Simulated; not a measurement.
**1T-VSe2 monolayer in a perpendicular field**

Wanted: the out-of-plane response of the 1T-VSe2 monolayer. A positive field points along +c.

Main program and level: unnamed code; plane-wave DFT, PBE-D3(BJ), built-in PAW (set soft_1); PAW set soft_1.

Most raw output is cut from this account.

## 1. The structure

The cell holds 3 atoms: 2 Se and 1 V. Cell: a = 3.330 Å, b = 3.330 Å, c = 37.992 Å, α = 90.0°, β = 90.0°, γ = 120.0°. Vacuum lies along c.

## 2. Relaxing the slab

The starting cell is a guess, so the in-plane lattice and the atoms are relaxed first, with the slab cut off from its images along the normal.

Contents of input.yaml:

```yaml
crystal:
  lattice:
    - [3.33, 0.0, 0.0]
    - [-1.665, 2.8838645946, 0.0]
    - [0.0, 0.0, 37.9917668892]
  atoms:
    - { symbol: Se, position: [0.6666666667, 0.3333333333, 0.4540457423] }
    - { symbol: V, position: [0.0, 0.0, 0.5], spin: 1.0 }
    - { symbol: Se, position: [0.3333333333, 0.6666666667, 0.5459542577] }
  periodic: [true, true, false]
magnetization:
  spin_polarized: true
kpoints:
  mp_grid: { grid: [12, 12, 1] }
hamiltonian:
  xc: pbe
  dispersion: d3bj
  pseudopotentials: { kind: paw, paw: { folder: soft_1 } }
scf:
  occupations: { method: fermi_dirac, width: 0.05 }
  convergence: { dr2_threshold: 1.0e-09 }
relax:
  f_tol: 0.004
  max_steps: 90
  cell: {}
output:
  write_potential: true
  write_density: true
  volumetric_format: npy
```

The run is started by

```
> dft run input.yaml --threads 2 --pin off --max-ram 3072MiB --backend cpu --events-out ev --progress --plain --runs-dir out
```

It took 92 s on 2 threads of Arm Neoverse V1, shared host; peak memory 0.77 GiB; 3 min of CPU time.

The steps of the relaxation:

| step | energy less that of the first step (eV) | largest force component (eV/Å) | volume (Å³) |
| --- | --- | --- | --- |
| 1 | 0.0000 | 1.7560 | 364.85 |
| 2 | -0.3196 | 0.3325 | 362.69 |
| 3 | -0.3317 | 0.0655 | 358.88 |
| 4 | -0.3331 | 0.0194 | 356.57 |
| 5 | -0.3334 | 0.0008 | 354.99 |
| 6* | -0.3329 | 0.0013 | 354.99 |

Relaxation steps marked * repeat the geometry before them on a plane-wave basis chosen anew for their cell, so energy and pressure can jump there.

Forces are held to the 12 operations that the run works with; a distortion that breaks them can't arise in this run.

| cell as run | before | after | change |
| --- | --- | --- | --- |
| a (Å) | 3.330 | 3.285 | -1.4 % |
| b (Å) | 3.330 | 3.285 | -1.4 % |

The atoms that moved most (Å, along periodic axes as changes of fractional coordinates times the final cell, across vacuum about the mean position):

| atom | dx | dy | dz | length |
| --- | --- | --- | --- | --- |
| Se1 | 0.000 | 0.000 | 0.157 | 0.157 |
| Se3 | 0.000 | 0.000 | -0.157 | 0.157 |

Final coordinates:

```cif
data_structure
_symmetry_space_group_name_H-M 'P 1'
_symmetry_Int_Tables_number 1
_cell_length_a 3.2847
_cell_length_b 3.2847
_cell_length_c 37.9918
_cell_angle_alpha 90.000
_cell_angle_beta 90.000
_cell_angle_gamma 120.000
_cell_volume 354.99
loop_
_atom_site_label
_atom_site_type_symbol
_atom_site_fract_x
_atom_site_fract_y
_atom_site_fract_z
_atom_site_occupancy
Se1 Se 0.66667 0.33333 0.45817 1
V2 V 0.00000 0.00000 0.50000 1
Se3 Se 0.33333 0.66667 0.54183 1
```

This step gave:

```yaml
energy_at_zero_smearing: -13853.6420 eV
total_moment: 0.4170 μB
site_moments: -0.02615, 0.4082, -0.02615 μB
```

Site moment by atom:

| atom | site moment (μB) |
| --- | --- |
| Se1 | -0.026 |
| V2 | 0.408 |
| Se3 | -0.026 |

The lattice constant a goes from 3.330 to 3.285 Å.

## 3. Single point, field 0

A sawtooth potential applies the field, turning back in the middle of the vacuum. With the dipole correction the typed value is the field outside the slab. The induced dipole is small, so the SCF threshold is tight.

The cell differs from the one that the last finished run ended in (c 37.992 → 21.178 Å).

Contents of input.yaml:

```yaml
crystal:
  lattice:
    - [3.2846998097, 0.0, 0.0]
    - [-1.6423499048, 2.844633479, 0.0]
    - [0.0, 0.0, 21.1781774955]
  atoms:
    - { symbol: Se, position: [0.6666666667, 0.3333333333, 0.4249657461], spin: -0.03 }
    - { symbol: V, position: [0.0, 0.0, 0.5], spin: 0.41 }
    - { symbol: Se, position: [0.3333333333, 0.6666666667, 0.5750342539], spin: -0.03 }
magnetization:
  spin_polarized: true
kpoints:
  mp_grid: { grid: [18, 18, 1] }
  band_path:
    path: [[0, 0, 0], [0.5, 0, 0], [0.33333333, 0.33333333, 0], [0, 0, 0]]
    npoints: 16
hamiltonian:
  xc: pbe
  dispersion: d3bj
  pseudopotentials: { kind: paw, paw: { folder: soft_1 } }
scf:
  occupations: { method: fermi_dirac, width: 0.02585 }
  convergence: { dr2_threshold: 1.0e-10 }
efield:
  axis: 3
  dipole_correction: true
  ramp_position: 0.97
  ramp_width: 0.06
  amplitude: 0
output:
  dos: { projected: true, e_range: [-6, 5] }
  write_potential: true
  write_density: true
  volumetric_format: npy
  elf: true
```

It took 41 s on 2 threads; peak memory 0.72 GiB.

This step gave:

```
energy at zero smearing   : -13853.6493 eV
total moment              : 0.5159 μB
site moments              : -0.02761, 0.4932, -0.02761 μB
work function, upper face : 4.928 eV
dipole along the normal   : 1.42e-6 e·Å
```

Running mean over a fixed 2.5 Å (it still follows the layers) of the planar mean; the ramp of the sawtooth is left out. The electron's electrostatic potential energy less the Fermi level by z:

| z (Å) | electron's electrostatic potential energy less the Fermi level (eV) |
| --- | --- |
| 2.94 | 4.93 |
| 3.38 | 4.93 |
| 3.82 | 4.93 |
| 4.12 | 4.93 |
| 4.56 | 4.93 |
| 5.00 | 4.93 |
| 5.44 | 4.92 |
| 5.88 | 4.90 |
| 6.18 | 4.86 |
| 6.62 | 4.69 |
| 7.06 | 4.01 |
| 7.50 | 2.61 |
| 7.94 | 1.15 |
| 8.38 | -0.523 |
| 8.68 | -1.73 |
| 9.12 | -3.94 |
| 9.56 | -6.04 |
| 10.00 | -7.04 |
| 10.44 | -7.40 |
| 10.74 | -7.40 |
| 11.18 | -7.04 |
| 11.62 | -6.04 |
| 12.06 | -3.94 |
| 12.50 | -1.73 |
| 12.80 | -0.523 |
| 13.24 | 1.15 |
| 13.68 | 2.61 |
| 14.12 | 4.01 |
| 14.56 | 4.69 |
| 15.00 | 4.86 |
| 15.30 | 4.90 |
| 15.74 | 4.92 |
| 16.18 | 4.93 |
| 16.62 | 4.93 |
| 17.06 | 4.93 |
| 17.35 | 4.93 |
| 17.80 | 4.93 |
| 18.24 | 4.93 |

The density of states has structure finer than the step of the table below, so its rows give means over 0.2 eV, whole bins alone (the curve runs from -6 to 1.99 eV). Peaks (eV: height): total -4.76: 5.98, -3.35: 6.92, -2.36: 6.60, 0.67: 7.79, 0.75: 6.54, 1.00: 12.8, 1.14: 6.83; up -4.76: 4.25, -3.35: 4.99, -2.36: 4.49, -0.32: 4.88, 0.67: 7.31, 0.75: 6.18, 1.00: 11.2; down -4.70: 3.17, -2.31: 3.24, 0.20: 3.80, 1.14: 4.85, 1.20: 4.93, 1.39: 2.86, 1.55: 4.70.

Table of density of states by energy, zero at the Fermi level; means over each step; values in states/eV a cell:

| energy (eV) | total | up | down |
| --- | --- | --- | --- |
| -5.8 | 0.768 | 0.387 | 0.381 |
| -5.6 | 0.815 | 0.407 | 0.408 |
| -5.4 | 1.11 | 0.619 | 0.495 |
| -5.2 | 1.56 | 0.805 | 0.756 |
| -5.0 | 2.38 | 1.12 | 1.27 |
| -4.8 | 4.05 | 2.25 | 1.80 |
| -4.6 | 2.85 | 1.32 | 1.54 |
| -4.4 | 2.21 | 1.04 | 1.17 |
| -4.2 | 1.51 | 0.716 | 0.793 |
| -4.0 | 0.883 | 0.421 | 0.462 |
| -3.8 | 1.73 | 1.10 | 0.626 |
| -3.6 | 2.50 | 1.23 | 1.28 |
| -3.4 | 3.84 | 2.22 | 1.62 |
| -3.2 | 2.25 | 0.773 | 1.48 |
| -3.0 | 2.30 | 1.31 | 0.984 |
| -2.8 | 3.34 | 1.73 | 1.62 |
| -2.6 | 3.62 | 1.87 | 1.76 |
| -2.4 | 4.43 | 2.32 | 2.11 |
| -2.2 | 4.20 | 2.14 | 2.06 |
| -2.0 | 2.80 | 1.22 | 1.58 |
| -1.8 | 2.52 | 1.29 | 1.23 |
| -1.6 | 2.13 | 0.943 | 1.19 |
| -1.4 | 1.36 | 0.727 | 0.629 |
| -1.2 | 1.42 | 0.775 | 0.645 |
| -1.0 | 1.39 | 0.664 | 0.726 |
| -0.8 | 1.11 | 0.688 | 0.417 |
| -0.6 | 1.22 | 0.872 | 0.343 |
| -0.4 | 2.43 | 1.87 | 0.561 |
| -0.2 | 1.66 | 0.931 | 0.730 |
| 0.0 | 1.57 | 0.627 | 0.941 |
| 0.2 | 2.21 | 0.507 | 1.70 |
| 0.4 | 0.970 | 0.318 | 0.652 |
| 0.6 | 3.49 | 2.99 | 0.499 |
| 0.8 | 3.11 | 2.72 | 0.393 |
| 1.0 | 6.06 | 3.95 | 2.11 |
| 1.2 | 3.74 | 0.582 | 3.16 |
| 1.4 | 1.92 | 0 | 1.92 |
| 1.6 | 2.26 | 0 | 2.26 |
| 1.8 | 0.410 | 0.410 | 0 |

Projected DOS per atom over height of the atomic layer and energy from the Fermi level. Layers: Se V Se from below.

Values in states/eV, 22 rows by 3 columns, each cell a mean:
```
0.09 0.44 0.09
0.22 2.00 0.22
0.73 3.84 0.73
0.42 2.52 0.42
0.14 1.07 0.14
0.19 1.32 0.19
0.23 1.51 0.23
0.24 0.62 0.24
0.43 0.52 0.43
0.59 0.38 0.59
0.94 0.57 0.94
1.38 1.33 1.38
1.26 1.14 1.26
0.94 0.88 0.94
1.03 0.82 1.03
0.87 0.64 0.87
0.39 0.27 0.39
0.80 0.43 0.80
1.46 0.56 1.46
0.78 0.37 0.78
0.38 0.24 0.38
0.26 0.18 0.26
```
Columns: height of the atomic layer (Å) from 9 to 12.2; rows upwards: energy from the Fermi level (eV) from -5.96 to 1.96.

Projected DOS per atom, spin up over height of the atomic layer and energy from the Fermi level. Layers: Se V Se from below.

Values in states/eV, 22 rows by 3 columns, each cell a mean:
```
0.08 0.29 0.08
0.00 0.00 0.00
0.36 1.74 0.36
0.37 2.14 0.37
0.06 0.35 0.06
0.08 0.47 0.08
0.15 1.10 0.15
0.14 0.45 0.14
0.19 0.34 0.19
0.27 0.23 0.27
0.45 0.30 0.45
0.65 0.66 0.65
0.63 0.62 0.63
0.49 0.50 0.49
0.46 0.41 0.46
0.47 0.37 0.47
0.19 0.15 0.19
0.38 0.22 0.38
0.73 0.30 0.73
0.39 0.19 0.39
0.20 0.13 0.20
0.14 0.10 0.14
```
Columns: height of the atomic layer (Å) from 9 to 12.2; rows upwards: energy from the Fermi level (eV) from -5.96 to 1.96.

Projected DOS per atom, spin down over height of the atomic layer and energy from the Fermi level. Layers: Se V Se from below.

Ten even steps from '0' (0.01 states/eV) to '9' (2.10 states/eV), each cell a mean:
```
000
191
191
010
030
040
010
000
101
101
212
333
222
212
212
111
000
101
313
101
000
000
```
Columns: height of the atomic layer (Å) from 9 to 12.2; rows upwards: energy from the Fermi level (eV) from -5.96 to 1.96.

Deep bands are left out, so band numbers here count from the lowest band kept and differ from the log's. Electronic bands along the path, in eV, zero at the Fermi level; # counts the bands kept:

| point | up #5 | up #6 | up #7 | up #8 | down #5 | down #6 | down #7 | down #8 |
| --- | --- | --- | --- | --- | --- | --- | --- | --- |
| Γ | -0.31 | -0.31 | -0.31 | 1.05 | 0.21 | 0.21 | 0.22 | 1.01 |
| halfway | -1.66 | -1.01 | -0.64 | 0.77 | -1.65 | -0.79 | -0.16 | 1.23 |
| M | -2.39 | -1.03 | -0.87 | 0.64 | -2.37 | -0.89 | -0.59 | 1.18 |
| halfway | -2.69 | -2.48 | -0.01 | 0.73 | -2.62 | -2.43 | 0.39 | 1.25 |
| K | -2.82 | -2.82 | 0.61 | 0.63 | -2.74 | -2.74 | 1.11 | 1.11 |
| halfway | -2.29 | -1.47 | -0.19 | 0.61 | -2.18 | -1.40 | 0.34 | 0.92 |
| Γ | -0.31 | -0.31 | -0.31 | 1.05 | 0.21 | 0.21 | 0.22 | 1.01 |

Site moment by atom:

| atom | site moment (μB) |
| --- | --- |
| Se1 | -0.028 |
| V2 | 0.493 |
| Se3 | -0.028 |

Spin density in the ca plane at fractional y = 0.000, with atoms of V within 0.2 Å of it.

Ten even steps from '0' (-0.01 e/Å³) to '9' (0.56 e/Å³), each cell a mean:
```
00000000000000000000001475200000000000000000
00000000000000000000000121000000000000000000
00000000000000000000000000000000000000000000
00000000000000000000000000000000000000000000
00000000000000000000000000000000000000000000
00000000000000000000000000000000000000000000
00000000000000000000000010000000000000000000
00000000000000000000001243100000000000000000
00000000000000000000002597310000000000000000
```
Columns run along c (16.0 Å, from fractional 0.08 to 0.84 of the cell), rows up along a (3.3 Å). Atoms in or near the plane, at fractional coordinates: V at (0.50, 0.00).

ELF in the ca plane at fractional y = 0.000, with atoms of V within 0.2 Å of it. It is the smooth field of the valence electrons, not physical close to the nuclei.

Values, 5 rows by 16 columns, each cell a mean:
```
0.00 0.00 0.00 0.00 0.00 0.01 0.11 0.26 0.45 0.44 0.27 0.10 0.01 0.00 0.00 0.00
0.00 0.00 0.00 0.00 0.00 0.10 0.49 0.65 0.30 0.31 0.65 0.49 0.10 0.00 0.00 0.00
0.00 0.00 0.00 0.00 0.01 0.19 0.66 0.72 0.45 0.46 0.72 0.66 0.18 0.01 0.00 0.00
0.00 0.00 0.00 0.00 0.00 0.06 0.37 0.55 0.29 0.29 0.56 0.36 0.06 0.00 0.00 0.00
0.00 0.00 0.00 0.00 0.00 0.01 0.06 0.18 0.50 0.49 0.18 0.06 0.01 0.00 0.00 0.00
```
Columns run along c (16.0 Å, from fractional 0.08 to 0.84 of the cell), rows up along a (3.3 Å). Atoms in or near the plane, at fractional coordinates: V at (0.50, 0.00).

Valence density in the ca plane at fractional y = 0.000, with atoms of V within 0.2 Å of it. It is the smooth field of the valence electrons, not physical close to the nuclei.

Ten steps, logarithmic in the rise over the least value, from '0' (0 e/Å³) to '9' (15 e/Å³), each cell a mean:
```
00000000000000000001124798521100000000000000
00000000000000000011223565322110000000000000
00000000000000000012222222222221000000000000
00000000000000000122332211223321000000000000
00000000000000000123332211223321000000000000
00000000000000000112322222222221000000000000
00000000000000000011222344222210000000000000
00000000000000000001123687421110000000000000
00000000000000000001124899621100000000000000
```
Columns run along c (16.0 Å, from fractional 0.08 to 0.84 of the cell), rows up along a (3.3 Å). Atoms in or near the plane, at fractional coordinates: V at (0.50, 0.00).

The work function of the upper face is 4.93 eV.

## 4. Atoms held, field 0.1 V/Å

input.yaml: that of step 3 with these lines changed.

```diff
@@ -26,7 +26,6 @@
   dipole_correction: true
-  ramp_position: 0.97
-  ramp_width: 0.06
-  amplitude: 0
+  ramp_position: 0.9481
+  ramp_width: 0.1039
+  amplitude: 0.1
 output:
-  dos: { projected: true, e_range: [-6, 5] }
   write_potential: true
@@ -34,2 +33 @@
   volumetric_format: npy
-  elf: true
```

Wall time 40 s (2 threads); peak memory 0.72 GiB.

The dipole is 0.0283 e·Å.

## 5. Single point, field -0.1 V/Å

input.yaml: that of step 4 with these lines changed.

```diff
@@ -28,3 +28,3 @@
   ramp_width: 0.1039
-  amplitude: 0.1
+  amplitude: -0.1
 output:
```

The job ended after 40 s (2 threads; peak memory 0.72 GiB).

The dipole is -0.0283 e·Å.

## 6. Response, atoms held

This step: plane-wave DFT, PBE-D3(BJ), built-in PAW (set soft_1); response to a field along the normal, atoms held; PAW set soft_1.

The dipoles give the slope, and the difference of two potentials shows where the field is screened.

This step gave:

| Item | Value |
| --- | --- |
| equivalent conductor thickness p/(ε₀AE) | 5.473 Å |
| distance between the outer atoms | 3.178 Å |

Dipole of the cell against applied field:

| applied field (V/Å) | dipole of the cell (e·Å) |
| --- | --- |
| -0.1000 | -0.0283 |
| 0.0000 | 1.4e-6 |
| 0.1000 | 0.0283 |

The total moment stays at 0.516 μB for applied field from -0.1 to 0.1 V/Å.

Local field over the applied field, running mean. From the potentials at -0.1 and 0.1 V/Å; running mean over 2.5 Å. The local field over applied field by z:

z (Å), local field over applied field and a bar:
```
      4.5      0.998 ##############################
      5.0      0.995 ##############################
      5.5      0.986 ##############################
      6.0      0.961 #############################
      6.5      0.901 ###########################
      7.0      0.783 #######################
      7.5      0.619 ##################
      8.0      0.442 #############
      8.5      0.268 #######
      9.0      0.132 ###
      9.5      0.064 #
     10.0      0.039 
     10.5      0.025 
     11.0      0.033 
     11.5      0.053 #
     12.0      0.100 ##
     12.5      0.213 ######
     13.0      0.379 ###########
     13.5      0.556 ################
     14.0      0.728 ######################
     14.5      0.866 ##########################
     15.0      0.945 ############################
     15.5      0.979 #############################
     16.0      0.993 ##############################
     16.5      0.998 ##############################
     17.0      0.999 ##############################
```

Electrons, planar mean, per unit field. Induced electron density against z:

| z (Å) | induced electron density (e/Å³ per V/Å) |
| --- | --- |
| 4.12 | 2.8e-6 |
| 4.41 | 5.6e-6 |
| 4.85 | 1.5e-5 |
| 5.15 | 2.9e-5 |
| 5.59 | 7.7e-5 |
| 5.88 | 1.4e-4 |
| 6.18 | 2.6e-4 |
| 6.62 | 6.2e-4 |
| 6.91 | 0.00108 |
| 7.21 | 0.00177 |
| 7.65 | 0.00316 |
| 7.94 | 0.00369 |
| 8.38 | 0.00217 |
| 8.68 | 9.3e-4 |
| 8.97 | 7.2e-4 |
| 9.41 | 7.6e-4 |
| 9.71 | 2.5e-5 |
| 10.00 | -8.5e-4 |
| 10.44 | -3.0e-4 |
| 10.74 | 3.0e-4 |
| 11.18 | 8.5e-4 |
| 11.47 | -2.5e-5 |
| 11.77 | -7.6e-4 |
| 12.21 | -7.2e-4 |
| 12.50 | -9.3e-4 |
| 12.80 | -0.00217 |
| 13.24 | -0.00369 |
| 13.53 | -0.00316 |
| 13.97 | -0.00177 |
| 14.27 | -0.00108 |
| 14.56 | -6.2e-4 |
| 15.00 | -2.6e-4 |
| 15.30 | -1.4e-4 |
| 15.59 | -7.7e-5 |
| 16.03 | -2.9e-5 |
| 16.32 | -1.5e-5 |
| 16.77 | -5.6e-6 |
| 17.06 | -2.8e-6 |

By hand: between -0.1 and 0.1 V/Å the dipole changes by 0.05653 e·Å, a slope of 0.2826 e·Å²/V. A perfect conductor of thickness t has p = ε₀AEt, so t = 180.95 × 0.2826 / 9.344 = 5.47 Å (e/ε₀ = 180.95 V·Å, A in Å²).

The induced dipole is that of a conductor 5.47 Å thick.

## 7. Summary of results

```
gap without field                          : none
work function, upper face                  : 4.93 eV
equivalent conductor thickness, atoms held : 5.47 Å
```

The induced dipole equals that of a perfect conductor 5.47 Å thick, while the outer atoms lie 3.18 Å apart. There is no gap over 0.03 eV, with or without the field. For an open d or f shell that can be the fault of a semilocal functional without a Hubbard term. The magnetic order is the one reached from the typed start; other orders were not compared. Spin-orbit coupling is left out.

[Logs are printed without paths, hosts, clocks, repeated set-up lines and the standing remarks that a program may print on its own settings, such as how far it seeks lower states.]

[Hosts, paths, dates, database ids (printed as entryN), source tags and the programs' standing remarks are cut or masked in the printed files.]

[Maps of the electrostatic potential energy from the program leave out the sawtooth potential of an applied field or a dipole correction, so their vacuum need not be flat; planar profiles and work functions include it.]
